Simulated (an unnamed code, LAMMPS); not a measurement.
# Glassy 63GeO2-37Al2O3 (mol %) (112 atoms): a short ab initio trajectory, part 2 of 3

Wanted: a short trajectory of glassy 63GeO2-37Al2O3 (mol %) (112 atoms) with its pair distributions.

unnamed code; Kohn-Sham DFT, PBE, PAW (set soft_2), plane waves.

The cell: 19 Ge, 22 Al and 71 O. The quench rate of 20 K/ps far exceeds what a furnace or splat quench reaches. The starting topology of bonds comes from the classical model. The Brillouin zone is sampled at Γ only, in a cell whose shortest periodic width is 11 Å.

So far. Step 3 (Dynamics started at 300 K): Mean square displacement from the first frame to the last: Ge 0.035 Å², Al 0.049 Å², O 0.12 Å².

### Step 3. Dynamics started at 300 K (continued)

Table of mean square displacement by time lag:

```
time lag (fs)  Al (Å²)  Ge (Å²)   O (Å²)
          1.0   4.3e-5   1.6e-5   7.6e-5
          3.0   3.8e-4   1.4e-4   6.8e-4
          6.0  0.00151   5.7e-4  0.00266
          8.0  0.00264  0.00100  0.00464
         13.0  0.00655  0.00255   0.0113
         16.0  0.00942  0.00374   0.0161
         18.0   0.0114  0.00462   0.0194
         21.0   0.0145  0.00604   0.0244
         23.0   0.0166  0.00704   0.0277
         26.0   0.0195  0.00858   0.0323
         28.0   0.0213  0.00962   0.0352
         34.0   0.0259   0.0128   0.0430
         36.0   0.0271   0.0138   0.0454
         39.0   0.0287   0.0153   0.0488
         41.0   0.0295   0.0163   0.0510
         44.0   0.0306   0.0177   0.0542
         46.0   0.0311   0.0185   0.0564
         49.0   0.0318   0.0198   0.0595
         54.0   0.0325   0.0217   0.0647
         56.0   0.0328   0.0224   0.0668
         59.0   0.0331   0.0233   0.0698
         62.0   0.0334   0.0242   0.0729
```

Over the second half of 124 fs the temperature averages 463 K, falling from about 506 to 441 K (means over the first and last quarter of that half). The conserved energy stays within 0.11 meV/atom, peak to peak. From first frame to last O has the largest mean square displacement, 0.12 Å² at the end; the farthest move is 0.72 Å. The mean temperature of 463 K lies well off the 300 K of the input, so the thermostat hasn't yet brought the run to equilibrium. The count of bonds goes from 167 in the first frame to 170 in the last, by one set of cutoffs: 0 pairs passed out of them and 3 came within. The run spans 0.12 ps, too short for its means to be equilibrium values.

### Step 4. Structure statistics late in the run

The g(r) is a mean over the second half; what follows it is taken at the last frame.

Density 3.52 g/cm³, 13.09 Å³ an atom.

Mean of 14 frames. g(r), total and by pair (bins of 0.2 Å):

```
r (Å)  total   O-O  O-Al  O-Ge  Al-Al  Al-Ge  Ge-Ge
 1.60   0.56  0.00  1.15  1.26   0.00   0.00   0.00
 1.80   3.76  0.00  7.88  8.38   0.00   0.00   0.00
 2.00   0.51  0.00  1.27  0.90   0.00   0.00   0.00
 2.20   0.05  0.00  0.19  0.03   0.00   0.00   0.00
 2.40   0.21  0.36  0.20  0.05   0.11   0.00   0.00
 2.60   0.58  1.29  0.12  0.02   0.67   0.00   0.00
 2.80   1.54  3.30  0.34  0.14   1.75   0.45   0.14
 3.00   1.42  2.62  0.25  0.34   2.50   1.70   0.73
 3.20   1.21  1.12  0.81  0.56   3.14   3.39   2.99
 3.40   0.95  0.70  0.82  0.96   1.71   2.04   1.90
 3.60   0.79  0.43  1.27  1.01   0.79   0.39   0.90
 3.80   0.84  0.55  1.31  1.02   0.21   0.72   0.68
 4.00   0.86  0.36  1.30  1.38   0.40   0.96   0.49
 4.20   1.08  0.68  1.42  1.73   0.59   0.69   0.46
 4.40   1.17  0.84  1.54  1.72   0.75   0.64   0.45
 4.60   1.09  0.99  1.37  1.05   0.60   1.06   1.35
 4.80   0.95  1.14  0.65  0.82   1.20   1.14   0.99
 5.00   1.04  1.30  0.64  0.81   1.28   1.31   1.38
 5.20   0.97  1.36  0.62  0.62   0.89   0.96   1.48
 5.40   0.99  1.35  0.66  0.72   0.80   0.98   1.01
 5.60   1.06  1.25  0.94  0.98   0.76   1.06   0.65
```

Bonds by pair of elements; cutoffs follow the first minimum of g(r), held within bounds set by covalent radii, and pairs that aren't listed don't count as bonded:

```
pair A-B  cutoff (Å)  bonds  mean length (Å)  spread (Å)  shortest (Å)  B about A  A about B
    O-Al        2.23     92             1.82       0.103          1.69       1.30       4.18
    O-Ge        2.27     78             1.80       0.078          1.67       1.10       4.11
```

How many atoms have how many bonded neighbours:

```
element  mean   2   3   4  5  6
     Al  4.18   0   0  18  4  0
     Ge  4.11   0   0  18  0  1
      O  2.39  43  28   0  0  0
```

Bond angles, per cent of each kind in bins of 5°:

```
angle (°)  O-Al-O  O-Ge-O  Al-O-Ge  Al-O-Al  Ge-O-Ge
    70–75     1.4     0.0      0.0      0.0      0.0
    75–80     2.7     2.4      0.0      0.0      0.0
    80–85     5.4     0.8      0.0      0.0      0.0
    85–90     8.1     1.6      0.0      2.1      0.0
    90–95     4.0     6.5      1.7      8.3      0.0
   95–100    12.2     8.9      5.2     10.4      0.0
  100–105    13.5    12.2      1.7     10.4      0.0
  105–110    12.8    23.6      6.9     10.4      4.8
  110–115    11.5    19.5     13.8     12.5      9.5
  115–120     7.4    12.2     10.3      2.1      0.0
  120–125     4.7     8.9     19.0     14.6     19.0
  125–130     4.0     0.0      6.9      6.2     14.3
  130–135     3.4     0.0     10.3      4.2     19.0
  135–140     2.0     0.8      3.5      2.1     14.3
  140–145     0.0     0.0      6.9      6.2      4.8
  145–150     2.7     0.0      6.9      2.1      0.0
  150–155     1.4     0.0      3.5      2.1      4.8
  155–160     1.4     1.6      3.5      4.2      9.5
  160–165     0.0     0.0      0.0      0.0      0.0
  165–170     0.0     0.8      0.0      0.0      0.0
  170–175     0.0     0.0      0.0      2.1      0.0
  175–180     1.4     0.0      0.0      0.0      0.0
```

Bond angles (no mean is given where the spread exceeds 20°):

```
  angle  count  mean (°)  spread (°)
 O-Al-O    148       108        19.3
 O-Ge-O    123       109        13.1
Al-O-Ge     58       125        15.7
Al-O-Al     48       118        19.6
Ge-O-Ge     21       132          13
```

Oxygen atoms by the number of network formers (Si, P, Ge, B, Al, As, Ga) bound to them:

```
network formers bound to O  O atoms  per cent
                         0        0         0
                         1        0         0
                         2       43      60.6
                         3       28      39.4
```

Network units: each former by its oxygen neighbours and how many of them bridge to another former:

```
former  O neighbours  bridging O  atoms
    Ge             4           4     18
    Ge             6           6      1
    Al             4           4     18
    Al             5           5      4
```

Bond length by coordination (bonds to H left out):

```
element  coordination  atoms  mean bond length (Å)
     Al             4     18                  1.81
     Al             5      4                  1.89
     Ge             4     18                  1.78
     Ge             6      1                  1.95
      O             2     43                  1.76
      O             3     28                  1.87
```

Rings of the network by King's shortest-path rule, up to 12 atoms, one path for each pair of neighbours; H, halogens, alkali and alkaline-earth atoms are left out, and the last column divides by all other atoms, bonded or not:

```
ring size (atoms)  rings  per network atom
                4      8             0.071
                6     15             0.134
                8     43             0.384
               10     31             0.277
               12     33             0.295
```

For some of the pairs, g(r) has its first main peak near 2.9 Å (O-O), 1.8 Å (O-Al), 1.8 Å (O-Ge), 3.2 Å (Al-Al), 3.2 Å (Al-Ge) and 3.2 Å (Ge-Ge). By these cutoffs 82 % of Al atoms have 4, 95 % of Ge atoms have 4 and 61 % of O atoms have 2 bonded neighbours. 61 % of the oxygens bridge two formers (Ge and Al) and 0 % are non-bridging; 39 % join three. The commonest Al unit has 4 oxygens, 4 of them shared with other formers (18 of 22 atoms). Rings of 8 atoms are the most common (33 % of those counted); sizes run from 4 to 12, where the search stops.

### Step 5. Single point at the last frame

The last frame is solved again with fuller output, to read the electronic structure of a thermally displaced geometry.

Input file input.yaml:

```yaml
crystal:
  lattice:
    - [11.36008, 0.0, 0.0]
    - [0.0, 11.36008, 0.0]
    - [0.0, 0.0, 11.36008]
  atoms:
    - { symbol: Ge, position: [0.06898, 0.17892, 0.19981] }
    - { symbol: Ge, position: [0.11138, 0.77986, 0.0456] }
    - { symbol: Ge, position: [0.6449, 0.13945, 0.67032] }
    - { symbol: Ge, position: [0.51733, 0.54107, 0.11168] }
    - { symbol: Ge, position: [0.22801, 0.52691, 0.02729] }
    - { symbol: Ge, position: [0.11974, 0.46557, 0.30993] }
    - { symbol: Ge, position: [0.50659, 0.64772, 0.47815] }
    - { symbol: Ge, position: [0.65977, 0.70885, 0.23734] }
    - { symbol: Ge, position: [0.33872, 0.17186, 0.8445] }
    - { symbol: Ge, position: [0.69232, 0.93224, 0.48682] }
    - { symbol: Ge, position: [0.47041, 0.74404, 0.76168] }
    - { symbol: Ge, position: [0.93673, 0.97699, 0.37945] }
    - { symbol: Ge, position: [0.60904, 0.25545, 0.23021] }
    - { symbol: Ge, position: [0.18779, 0.80306, 0.68722] }
    - { symbol: Ge, position: [0.42134, 0.40315, 0.36515] }
    - { symbol: Ge, position: [0.60754, 0.96431, 0.87553] }
    - { symbol: Ge, position: [0.87672, 0.1225, 0.99305] }
    - { symbol: Ge, position: [0.26327, 0.97997, 0.18195] }
    - { symbol: Ge, position: [0.92266, 0.47566, 0.51103] }
    - { symbol: Al, position: [0.74359, 0.38325, 0.99251] }
    - { symbol: Al, position: [0.47602, 0.10633, 0.06968] }
    - { symbol: Al, position: [0.0874, 0.27733, 0.75499] }
    - { symbol: Al, position: [0.08274, 0.06253, 0.62814] }
    - { symbol: Al, position: [0.83741, 0.33945, 0.74498] }
    - { symbol: Al, position: [0.36438, 0.14039, 0.5834] }
    - { symbol: Al, position: [0.49945, 0.03412, 0.34315] }
    - { symbol: Al, position: [0.89288, 0.60991, 0.07761] }
    - { symbol: Al, position: [0.79113, 0.75123, 0.83582] }
    - { symbol: Al, position: [0.22032, 0.96805, 0.45108] }
    - { symbol: Al, position: [0.99706, 0.68483, 0.32408] }
    - { symbol: Al, position: [0.84645, 0.72246, 0.60889] }
    - { symbol: Al, position: [0.65317, 0.54513, 0.77958] }
    - { symbol: Al, position: [0.20944, 0.39756, 0.53208] }
    - { symbol: Al, position: [0.43143, 0.47023, 0.86317] }
    - { symbol: Al, position: [0.97402, 0.92445, 0.81707] }
    - { symbol: Al, position: [0.99179, 0.36121, 0.99288] }
    - { symbol: Al, position: [0.24658, 0.68071, 0.45819] }
    - { symbol: Al, position: [0.19661, 0.55098, 0.72145] }
    - { symbol: Al, position: [0.81372, 0.45942, 0.27662] }
    - { symbol: Al, position: [0.70235, 0.98058, 0.14886] }
    - { symbol: Al, position: [0.48425, 0.35944, 0.62332] }
    - { symbol: O, position: [0.89791, 0.80704, 0.73503] }
    - { symbol: O, position: [0.57188, 0.91012, 0.3875] }
    - { symbol: O, position: [0.7834, 0.81931, 0.5095] }
    - { symbol: O, position: [0.92859, 0.06743, 0.86182] }
    - { symbol: O, position: [0.58272, 0.99547, 0.0322] }
    - { symbol: O, position: [0.92844, 0.63488, 0.50245] }
    - { symbol: O, position: [0.96347, 0.52823, 0.27975] }
    - { symbol: O, position: [0.09552, 0.66847, 0.70169] }
    - { symbol: O, position: [0.52819, 0.7455, 0.61035] }
    - { symbol: O, position: [0.831, 0.67801, 0.96047] }
    - { symbol: O, position: [0.5381, 0.6855, 0.15012] }
    - { symbol: O, position: [0.33922, 0.3038, 0.56965] }
    - { symbol: O, position: [0.26534, 0.55142, 0.56455] }
    - { symbol: O, position: [0.62085, 0.48012, 0.01584] }
    - { symbol: O, position: [0.63209, 0.10461, 0.82723] }
    - { symbol: O, position: [0.98191, 0.07641, 0.27104] }
    - { symbol: O, position: [0.88024, 0.45078, 0.05595] }
    - { symbol: O, position: [0.30398, 0.54082, 0.82386] }
    - { symbol: O, position: [0.95771, 0.31448, 0.84445] }
    - { symbol: O, position: [0.13407, 0.63178, 0.36895] }
    - { symbol: O, position: [0.31893, 0.76399, 0.7533] }
    - { symbol: O, position: [0.76786, 0.23524, 0.99742] }
    - { symbol: O, position: [0.35324, 0.09629, 0.98085] }
    - { symbol: O, position: [0.38917, 0.09815, 0.72471] }
    - { symbol: O, position: [0.38455, 0.70623, 0.40153] }
    - { symbol: O, position: [0.48127, 0.47049, 0.50459] }
    - { symbol: O, position: [0.72605, 0.34809, 0.21462] }
    - { symbol: O, position: [0.04332, 0.97846, 0.4936] }
    - { symbol: O, position: [0.80064, 0.02551, 0.42312] }
    - { symbol: O, position: [0.00685, 0.20256, 0.05277] }
    - { symbol: O, position: [0.81363, 0.40919, 0.42466] }
    - { symbol: O, position: [0.78003, 0.60896, 0.20237] }
    - { symbol: O, position: [0.39424, 0.0527, 0.45189] }
    - { symbol: O, position: [0.14781, 0.40728, 0.68537] }
    - { symbol: O, position: [0.72478, 0.8439, 0.20887] }
    - { symbol: O, position: [0.40962, 0.31532, 0.84227] }
    - { symbol: O, position: [0.77016, 0.22978, 0.6607] }
    [... 28 atom lines left out ...]
    - { symbol: O, position: [0.17789, 0.19582, 0.84498] }
    - { symbol: O, position: [0.63923, 0.66443, 0.39148] }
    - { symbol: O, position: [0.5368, 0.62705, 0.855] }
    - { symbol: O, position: [0.83983, 0.02221, 0.09978] }
    - { symbol: O, position: [0.10635, 0.93113, 0.7281] }
    - { symbol: O, position: [0.95556, 0.83059, 0.31948] }
kpoints:
  mp_grid: { grid: [1, 1, 1] }
hamiltonian:
  xc: pbe
scf:
  occupations: { method: fixed }
output:
  forces: true
  stress: true
  populations: true
  dos:
    method: { smearing: { sigma: 0.1 } }
    de: 0.1
    projected: { site_lists: { Al: [Al], Ge: [Ge], O: [O] } }
  eigenvalues: true
  write_density: true
  write_potential: true
  volumetric_format: npy
  elf: true
```

Started as:

```bash
dft run input.yaml --threads 4 --pin off --max-ram 8192MiB --backend cpu --events-out ev --progress --plain --runs-dir out
```

Numbers of over 12 decimals in the logs are rounded to 6 here.

What it wrote:

```text
[...]
Crystal: 112 atoms, lattice volume = 1466.034 Å³
Basis set: ecut = 420 eV, 28545 PW (Γ), exchange–correlation on 160×160×160 points (8 copies of the dense FFT grid, shifted against one another)
Bands: 491, of which v1, the nominal top of the filled ones, is band 379 counted from 1 (378 counted from 0)
Symmetry: 1 space group operations
[...]
k-points: 1
[...]
SCF iter   1: F=—  HF=-133773.973709 eV  |F-HF|=—  |Δ(HF+E_count)|=         —  Δρ=2.83e-3  dr2=1.94e-1  ethr=1.77e-3  ⟨swp⟩=5.0  Hψ=1660  notcnv=0  defer=110
[...]
SCF iter  10: F=-133773.950523 eV  HF=-133773.950523 eV  |F-HF|=2.41e-8  |Δ(HF+E_count)|=   1.14e-7  Δρ=1.53e-6  dr2=3.05e-8  ethr=1.32e-11  ⟨swp⟩=19.0  Hψ=3826  notcnv=0
SCF 1 converged in 10 iterations: F = -133773.950523 eV  dr2 = 3.05e-8
[...]
SCF converged after 10 iterations
Free energy (F): -133773.950523 eV
[...]
Internal energy: -133773.950523 eV  (E = F + TS)
E sigma→0 (E₀):  -133773.950523 eV
Fermi energy:    4.460032 eV
[...]
--- Forces (eV/Å), atoms counted from 1 ---
  atom   1  Ge    -1.31472881     1.96431807    -0.01096703
  atom   2  Ge    -0.16336744     0.18252300    -1.70604593
  atom   3  Ge     2.24415928    -0.89894524     1.76554661
  atom   4  Ge    -1.36138160    -2.14531152    -0.69491338
  atom   5  Ge     0.84740372    -0.37145371     2.24509096
  atom   6  Ge    -0.21091393    -0.34696678    -3.17785599
  atom   7  Ge     0.14864240     1.06699803    -0.02399949
  atom   8  Ge     1.72961932     1.15851216     1.63550776
  atom   9  Ge    -2.18380331     1.94953415     1.81329496
  atom  10  Ge    -0.91030975     0.24439988    -0.59069422
  atom  11  Ge     0.50620342    -0.40694401    -0.36450269
  atom  12  Ge     1.47971681    -2.53901370    -0.38831188
  atom  13  Ge     0.12414672    -0.51138926    -0.89175864
  atom  14  Ge    -1.39787707    -1.65659722    -0.67209760
[...]
atom 111  O     -0.27053098     1.11607349    -0.27982389
  atom 112  O     -0.21751500     0.83841789     0.65775635
  max |Σ_I F_I| component: 7.99e-5 eV/Å
--- Stress (GPa, compression-positive) ---
        1.937614      -0.766530       0.807292
       -0.766532      -1.231682      -0.180848
        0.807302      -0.180852       0.534195
  P = ⅓ Tr σ = 0.4134 GPa (4.134 kbar)
--- Band table (eV) ---
[...]
--- Löwdin populations: 112 sites ---
  site symbol       q [e]
     0     Ge     12.4349
     1     Ge     12.4513
     2     Ge     12.4320
[...]
111      O      6.7882
  spilling = 0.006231 (of n_electrons = 758.000000)
```

It took 62 s on 4 threads of Arm Neoverse N1, shared host; peak memory 2.2 GiB.

Read from the output:

```yaml
free_energy: -133773.9505 eV
free_energy_per_atom: -1194.4103 eV/atom
scf_cycles: 10
pressure: 0.4134 GPa
r_m_s_force_component: 0.8564 eV/Å
longest_force: 3.443 eV/Å
fermi_energy: 4.46 eV
spacing_of_highest_filled_and_lowest_empty_level: 1.722 eV
spilling_of_the_projection: 0.006231
```

Neighbours are counted within 2.23 Å (O-Al), 2.27 Å (O-Ge), the cutoffs taken from the dynamics.

Length of the force by element and coordination:

```
element  coordination  atoms  mean length of the force (eV/Å)  spread  least  most
     Al           all     22                             1.31   0.503  0.273  2.41
     Al             4     18                             1.28   0.462  0.273  1.84
     Al             5      4                             1.41   0.647  0.788  2.41
     Ge           all     19                             1.92   0.895  0.367  3.44
     Ge             4     18                             1.84   0.865  0.367  3.44
     Ge             6      1                             3.20       0   3.20  3.20
      O           all     71                             1.16   0.565  0.312  2.87
      O             2     43                             1.26   0.598  0.312  2.87
      O             3     28                             1.01   0.471  0.344  2.22
```

Löwdin charges by element and coordination (they lack the spilled electrons, 0.042 e an atom on average):

```
element  coordination  atoms  mean charge (e)  spread   least    most
     Al           all     22             1.35  0.0201    1.31    1.39
     Al             4     18             1.35  0.0194    1.31    1.39
     Al             5      4             1.33  0.0145    1.31    1.35
     Ge           all     19             1.56  0.0297    1.49    1.61
     Ge             4     18             1.57  0.0252    1.49    1.61
     Ge             6      1             1.49       0    1.49    1.49
      O           all     71           -0.769  0.0521  -0.876  -0.673
      O             2     43           -0.758  0.0461  -0.876  -0.673
      O             3     28           -0.785  0.0565  -0.874  -0.691
```

States in the cell by windows of 1 eV, zero at the Fermi level; the larger projections on atomic orbitals stand beside the total:

```
from (eV)  to (eV)  total   O p  Ge p  Ge s
      -10       -9    7.3   4.1   0.2   2.4
       -9       -8   12.6   7.3   0.5   3.5
       -8       -7   16.0   9.9   0.7   3.2
       -7       -6   23.4  17.0   2.0   0.8
       -6       -5   44.1  33.2   5.0   0.5
       -5       -4   55.2  43.6   4.8   0.3
       -4       -3   58.5  49.4   2.9   0.2
       -3       -2   78.9  72.1   1.6   0.2
       -2       -1   84.7  80.2   0.9   0.1
       -1        0   44.7  42.7   0.3   0.0
        0        1    0.6   0.6   0.0   0.0
        1        2    2.0   0.5   0.1   0.7
        2        3    3.8   1.2   0.3   1.4
        3        4    7.6   2.2   0.7   2.6
        4        5   14.6   4.0   1.7   4.3
```

With fixed occupations the program's Fermi level is the highest filled level; weight inside the gap is the broadening of levels at its edges.

Between -26 and -10 eV lie 332 more states.

The levels nearest the highest filled one (over half full), pooled over k-points and spins:

```
level less the highest filled one (eV)  occupation
                                -0.352           2
                                -0.337           2
                                -0.259           2
                                -0.191           2
                                -0.188           2
                                     0           2
                                  1.72           0
                                  2.71           0
                                  2.96           0
                                  3.42           0
                                  3.79           0
                                  3.85           0
```

[end of part 2 of 3]

[Logs are printed without paths, hosts, clocks, repeated set-up lines and the standing remarks that a program may print on its own settings, such as how far it seeks lower states.]

[Hosts, paths, dates, database ids (printed as entryN), source tags and the programs' standing remarks are cut or masked in the printed files.]
